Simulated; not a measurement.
# From PBEsol to G0W0: MoS2/WS2 (heterobilayer)

How far does one-shot GW move the PBEsol gap of MoS2/WS2 (heterobilayer)?

Method: PBEsol, then G0W0 on it, plane waves, PAW.

**1. Set-up**

The cell holds 6 atoms: 1 Mo, 4 S and 1 W. Cell: a = 3.116 Å, b = 3.116 Å, c = 41.200 Å, α = 90.0°, β = 90.0°, γ = 120.0°. Regions: layer 1 (MoS2), 3 atoms (1 Mo and 2 S); layer 2 (WS2), 3 atoms (1 W and 2 S). Vacuum lies along c.

As a file:

```cif
data_structure
_symmetry_space_group_name_H-M 'P 1'
_symmetry_Int_Tables_number 1
_cell_length_a 3.1162
_cell_length_b 3.1162
_cell_length_c 41.2000
_cell_angle_alpha 90.000
_cell_angle_beta 90.000
_cell_angle_gamma 120.000
_cell_volume 346.48
loop_
_atom_site_label
_atom_site_type_symbol
_atom_site_fract_x
_atom_site_fract_y
_atom_site_fract_z
_atom_site_occupancy
Mo1 Mo 0.33333 0.66667 0.42849 1
S2 S 0.66667 0.33333 0.46640 1
S3 S 0.66667 0.33333 0.39055 1
W4 W 0.66667 0.33333 0.57124 1
S5 S 0.33333 0.66667 0.60945 1
S6 S 0.33333 0.66667 0.53304 1
```

The structure was relaxed with PBEsol-D3(BJ). The runs that relaxed it are not among those shown. Spin-orbit coupling is left out unless a step names it. The default PAW set here is soft_2. Its files were made with PBE. The Coulomb interaction is cut off across the vacuum.

**2. Bands along the symmetry lines**

Levels along a band path and on the mesh show where this functional puts the band edges.

This step: DFT, PBEsol, plane waves, PAW.

input.yaml

```yaml
crystal:
  lattice:
    - [3.1162077438, 0.0, 0.0]
    - [-1.5581038719, 2.6987150696, 0.0]
    - [0.0, 0.0, 41.2]
  atoms:
    - { symbol: Mo, position: [0.3333333333, 0.6666666667, 0.428487749] }
    - { symbol: S, position: [0.6666666667, 0.3333333333, 0.4664047126] }
    - { symbol: S, position: [0.6666666667, 0.3333333333, 0.3905527484] }
    - { symbol: W, position: [0.6666666667, 0.3333333333, 0.5712390979] }
    - { symbol: S, position: [0.3333333333, 0.6666666667, 0.6094472516] }
    - { symbol: S, position: [0.3333333333, 0.6666666667, 0.5330444421] }
  periodic: [true, true, false]
kpoints:
  mp_grid: { grid: [9, 9, 1] }
  band_path:
    path:
      - [0, 0, 0]
      - [0.5, 0, 0]
      - [0.3333333333333, 0.3333333333333, 0]
      - [0, 0, 0]
    npoints: 10
hamiltonian:
  xc: pbesol
scf:
  occupations: { method: fermi_dirac, width: 0.02 }
  n_extra_bands: 6
output:
  eigenvalues: true
  write_density: true
  write_potential: true
  elf: true
  volumetric_format: npy
```

Run with:

```console
$ dft run input.yaml --threads 3 --pin off --max-ram 92160MiB --backend cuda --events-out ev --progress --plain --runs-dir out --devices 1 --max-vram 13GiB  # rebuilt from the run's record
```

Numbers of over 12 decimals in the logs are rounded to 6 here.

Log:

```text
scf.n_extra_bands = 6 over 26 filled bands (N_el = 52.0): the run solves 32 bands
GPUs: using 1 of 1 available (devices: 1).
Engine: dft, x86_64-unknown-linux-gnu
Pseudopotentials: kind: paw
Pseudopotential: Mo, paw, valence charge 14, recommended cutoff 420 eV (normal), Mo.paw
Pseudopotential: S, paw, valence charge 6, recommended cutoff 420 eV (normal), S.paw
Pseudopotential: W, paw, valence charge 14, recommended cutoff 420 eV (normal), W.paw
Functional definition: PBEsol
  exchange = pbesol_x
  correlation = pbesol_c
device memory: the entry about to start is reckoned to put 3.0 GiB on a device that reports 42.1 GiB free (of which the cap on the GPU budget leaves the run 13.0 GiB)
GPU FFT provider: cuFFT
GPU libraries: cuBLAS 13.8.2, cuFFT 12.4.0, cuSOLVER 12.3.4
Crystal: 6 atoms, lattice volume = 346.482 Å³
Basis set: ecut = 420 eV, 6725 PW (Γ)
Bands: 32, of which v1, the nominal top of the filled ones, is band 26 counted from 1 (25 counted from 0)
Symmetry: 6 space group operations
Space group: P3m1 (ITA 156), of the structure as read, at distance tolerance 7.0e-5 Å
k-points: 12 of 81 (time reversal used)
Non-local potential: Mo, projectors of the file, l = 0: 3, l = 1: 2, l = 2: 2, l = 3: 1
Non-local potential: S, projectors of the file, l = 0: 2, l = 1: 2, l = 2: 2
Non-local potential: W, projectors of the file, l = 0: 3, l = 1: 2, l = 2: 2, l = 3: 1
PAW form: soft (Blöchl's): semilocal exchange-correlation on the pseudo side does not see the compensation charge
PAW frozen core: Mo, regenerated for the run's functional, and the local potential with it (the file was generated under x = pbe(κ = 0.804, μ = 0.219515), c = pbe(β = 0.066725))
PAW frozen core: S, regenerated for the run's functional, and the local potential with it (the file was generated under x = pbe(κ = 0.804, μ = 0.219515), c = pbe(β = 0.066725))
PAW frozen core: W, regenerated for the run's functional, and the local potential with it (the file was generated under x = pbe(κ = 0.804, μ = 0.219515), c = pbe(β = 0.066725))
PAW one-centre angular grid: Mo, 590 points (default); XC on 64 Gauss nodes
PAW one-centre angular grid: S, 110 points (default); XC on 64 Gauss nodes
PAW one-centre angular grid: W, 590 points (default); XC on 64 Gauss nodes
Initial density: superposition of atomic densities (neutral atoms: chi_scale 0, normalization atom), corrected by the library's trained network
Initial wavefunctions: pseudopotential atomic-orbital guess
GPU buffer pool allocated for 165888 grid points (all kernels)
GPU transforms: local potential and band sums: pruned to the plane-wave sphere, on 24×24×288
Functional: x = pbesol(κ = 0.804, μ = 0.123457), c = pbesol(β = 0.046)
SCF iter   1: F=—  HF=-18699.179185 eV  |F-HF|=—  |Δ(HF+E_count)|=         —  Δρ=4.48e-3  dr2=1.42e-1  ethr=1.77e-3  ⟨swp⟩=16.7  Hψ=3226  notcnv=0
preconditioner: auto → Resta (q_TF=auto, 1.989 Å⁻¹)  ε∞=3.1  [insulator: Δε(μ)=1.159 eV  Ē_g=8.224 eV  σ=0.020 eV  W_gap=1.00  n_scr=26 (ndim 8)  ℏωp=12.0 eV  f_vac=0.692  D(μ)=0.00/eV (n_scr^D=0)  ε∞_Penn≈3.1  vacuum switching on, ρ_ref=4.9e-3 e/Å³]
SCF iter   2: F=—  HF=-18699.178178 eV  |F-HF|=—  |Δ(HF+E_count)|=   1.01e-3  Δρ=2.67e-3  dr2=8.09e-2  ethr=2.72e-4  ⟨swp⟩=4.8  Hψ=1033  notcnv=0  defer=24
SCF iter   3: F=—  HF=-18699.170114 eV  |F-HF|=—  |Δ(HF+E_count)|=   8.06e-3  Δρ=1.44e-3  dr2=4.42e-3  ethr=1.56e-4  ⟨swp⟩=3.8  Hψ=639  notcnv=0  defer=24
SCF iter   4: F=—  HF=-18699.172637 eV  |F-HF|=—  |Δ(HF+E_count)|=   2.52e-3  Δρ=7.28e-4  dr2=3.14e-3  ethr=8.49e-6  ⟨swp⟩=3.8  Hψ=911  notcnv=0  defer=24
SCF iter   5: F=—  HF=-18699.172854 eV  |F-HF|=—  |Δ(HF+E_count)|=   2.17e-4  Δρ=1.92e-4  dr2=3.40e-4  ethr=6.04e-6  ⟨swp⟩=2.5  Hψ=690  notcnv=0  defer=24
SCF iter   6: F=—  HF=-18699.172907 eV  |F-HF|=—  |Δ(HF+E_count)|=   5.26e-5  Δρ=9.36e-5  dr2=1.27e-4  ethr=6.53e-7  ⟨swp⟩=3.0  Hψ=709  notcnv=0  defer=24
SCF iter   7: F=—  HF=-18699.172878 eV  |F-HF|=—  |Δ(HF+E_count)|=   2.90e-5  Δρ=4.47e-5  dr2=2.36e-5  ethr=2.45e-7  ⟨swp⟩=2.8  Hψ=642  notcnv=0  defer=24
SCF iter   8: F=—  HF=-18699.173140 eV  |F-HF|=—  |Δ(HF+E_count)|=   2.63e-4  Δρ=2.28e-5  dr2=3.87e-6  ethr=4.55e-8  ⟨swp⟩=2.8  Hψ=679  notcnv=0  defer=24
SCF iter   9: F=—  HF=-18699.173140 eV  |F-HF|=—  |Δ(HF+E_count)|=   3.55e-8  Δρ=1.10e-5  dr2=7.96e-7  ethr=7.45e-9  ⟨swp⟩=3.4  Hψ=762  notcnv=0  defer=24
SCF iter  10: F=-18699.173140 eV  HF=-18699.173140 eV  |F-HF|=1.86e-8  |Δ(HF+E_count)|=   1.73e-7  Δρ=3.81e-6  dr2=8.95e-8  ethr=1.92e-10  ⟨swp⟩=12.1  Hψ=1991  notcnv=0
SCF 1 converged in 10 iterations: F = -18699.173140 eV  dr2 = 8.95e-8
  greatest PAW one-centre occupation: 1.000 electrons in one spin orbital (limit 2), on the W atom at site 3 (counted from 0), in its partial waves of l = 0
device memory: the entry about to start is reckoned to put 3.9 GiB on a device that reports 42.0 GiB free (of which the cap on the GPU budget leaves the run 13.0 GiB)
NSCF: frozen V_eff on 31 k-points
WARN: The output density's exchange-correlation potential varies sharply where the density is thin. Do not read a vacuum level from v_tot or v_xc, or from such a field of the output density. On a cell that repeats whose density bears no net charge and no dipole along the vacuum's axis use v_es (v_loc + v_h of the components); under efield.dipole_correction with no amplitude use v_es + v_field, which holds any externa [...]
SCF converged after 10 iterations
Free energy (F): -18699.173140 eV
Harris-Foulkes:  -18699.173140 eV  (|F-HF|=1.86e-8)
Internal energy: -18699.173140 eV  (E = F + TS)
E sigma→0 (E₀):  -18699.173140 eV
Fermi energy:    -4.681164 eV
--- Per-component energies (eV) ---
  E_band       = -1200.540181
  E_kinetic    = 1326.842516
  E_local      = -196623.597868  (includes V_loc(G=0)·N_el)
  E_nonlocal   = 261.962543
  E_hartree    = 97474.066022
  E_xc         = -835.854768
  E_vxc        = -821.483596  (∫ρ·V_xc dr)
  E_paw        = -13916.623576  (= ΣΔE_a)
  E_vpaw       = -292.360593  (= ΣTr[D̂ρ^β])
  E_aug_tail   = -0.000034  (compensation charges beyond the density's cutoff)
  E_ewald      = 93613.353135
  E_core_change = 0.678889  (= ΣΔE_core)
  E_smearing   = -0.000000  (= −TS)
  E_closure    = 0.000000  (closes the sum)
  Σ components = -18699.173140   (vs F -18699.173140, Δ=0.00e0)
--- Band table (eV; the first three rows and the last of 12) ---
  k-point 0: bands = [... 22 lower, -7.2443, -7.2443, -6.2371, -5.2408, -2.9901, -2.9901, -2.7691, -2.7691, ... 2 higher]
  k-point 1: bands = [... 22 lower, -7.2089, -6.8013, -6.2593, -5.5930, -3.1965, -3.1491, -2.9896, -2.9443, ... 2 higher]
  k-point 2: bands = [... 22 lower, -7.4696, -7.0095, -6.6028, -6.4983, -3.7652, -3.3781, -3.2908, -3.0062, ... 2 higher]
  k-point 11: bands = [... 22 lower, -8.0960, -8.0924, -5.9686, -5.7265, -4.0228, -3.6676, -3.2119, -2.2905, ... 2 higher]
```

It took 13 s on 1 × NVIDIA H100 80GB HBM3 (shared by 6 runs) with 3 threads of AMD EPYC 7R13 (Zen 3), shared host; peak memory 1 GiB; 8.1 s of CPU time.

Reading the cycles: dr2 is the Hartree energy of the density residual (eV), the measure of convergence; HF is the Harris–Foulkes estimate of the energy, which meets the free energy F at convergence.

This step gave:

```
filled bands                    : 26
gap                             : 1.079 eV
valence top at                  : Γ
conduction bottom at            : k = (0.167, 0.167, 0.000)
least direct gap                : 1.704 eV
cell height                     : 41.2 Å
thickness between outer atoms   : 9.018 Å
ionisation potential (top face) : 5.215 eV
electron affinity (top face)    : 4.135 eV
```

Over mesh and path the gap is 1.079 eV, from k = Γ to k = (0.167, 0.167, 0.000). The least direct gap found is 1.704 eV, at k = (0.333, 0.333, 0.000). On the 9×9×1 mesh alone the same run gives 1.169 eV, so that mesh misses an edge of PBEsol: 1.169 − 1.079 = +0.090 eV. The program's warnings for this run: xc potential rough in thin density.

The electronic bands at the labelled points (eV, zero at the top of the highest nominally filled band):

```
  point  band 23  band 24  band 25  band 26  band 27  band 28  band 29  band 30
      Γ    -2.00    -2.00    -1.00     0.00     2.25     2.25     2.47     2.47
halfway    -2.34    -1.90    -1.54    -1.43     1.45     1.79     1.98     2.19
      M    -1.68    -1.52    -1.47    -1.36     1.81     2.29     2.64     3.02
halfway    -2.87    -2.51    -1.06    -0.88     1.68     2.27     2.51     2.68
      K    -2.86    -2.85    -0.73    -0.49     1.22     1.57     2.03     2.95
halfway    -1.86    -1.71    -1.51    -1.41     1.08     1.65     1.95     2.17
      Γ    -2.00    -2.00    -1.00     0.00     2.25     2.25     2.47     2.47
```

ELF in the ca plane at fractional y = 0.333, with atoms of S and W within 0.2 Å of it. It is the smooth field of the valence electrons, not physical close to the nuclei.

Ten even steps from '0' (0.00) to '9' (0.94), each cell a mean:
```
00000000000000136898886312588887202454245533
00000000000001368996367423774599500122375662
00000000000001479994037423750299600112561373
00000000000001368997577423775699400232366652
00000000000000135788886222588886113565335424
00000000000000001234542232245531036777532236
00000000000000000001211243112100047887643357
00000000000000001345652222246542026777522236
```
Columns run along c (16.0 Å, from fractional 0.22 to 0.60 of the cell), rows up along a (3.1 Å). Atoms in or near the plane, at fractional coordinates: S at (0.47, 0.67), S at (0.39, 0.67), W at (0.57, 0.67).

Valence density in the ca plane at fractional y = 0.333, with atoms of S and W within 0.2 Å of it. It is the smooth field of the valence electrons, not physical close to the nuclei.

Values in e/Å³, 5 rows by 16 columns, each cell a mean:
```
0.0 0.0 0.0 0.0 0.0 0.0 0.4 0.9 0.5 0.5 0.9 0.3 0.1 0.4 2.3 1.4
0.0 0.0 0.0 0.0 0.0 0.0 0.7 0.7 0.5 0.6 0.7 0.6 0.1 0.4 4.1 2.9
0.0 0.0 0.0 0.0 0.0 0.0 0.4 0.9 0.5 0.5 0.9 0.4 0.1 0.4 2.4 1.5
0.0 0.0 0.0 0.0 0.0 0.0 0.1 0.3 0.6 0.5 0.3 0.1 0.2 0.5 0.4 0.4
0.0 0.0 0.0 0.0 0.0 0.0 0.1 0.3 0.5 0.5 0.3 0.1 0.2 0.5 0.4 0.4
```
Columns run along c (16.0 Å, from fractional 0.22 to 0.60 of the cell), rows up along a (3.1 Å). Atoms in or near the plane, at fractional coordinates: S at (0.47, 0.67), S at (0.39, 0.67), W at (0.57, 0.67).

[end of part 1 of 2]

[Paths, hosts, dates, memory and timing lines, banners, echoed tables and standing remarks are left out of the program output.]

[Logs are printed without paths, hosts, clocks, repeated set-up lines and the standing remarks that a program may print on its own settings, such as how far it seeks lower states.]

[Runs of the session that timed out or met a known fault of the program may be left out.]

[Cells called generated may have been cut or substituted from an entry of the Crystallography Open Database or the Materials Project.]

[Hosts, paths, dates, database ids (printed as entryN), source tags and the programs' standing remarks are cut or masked in the printed files.]
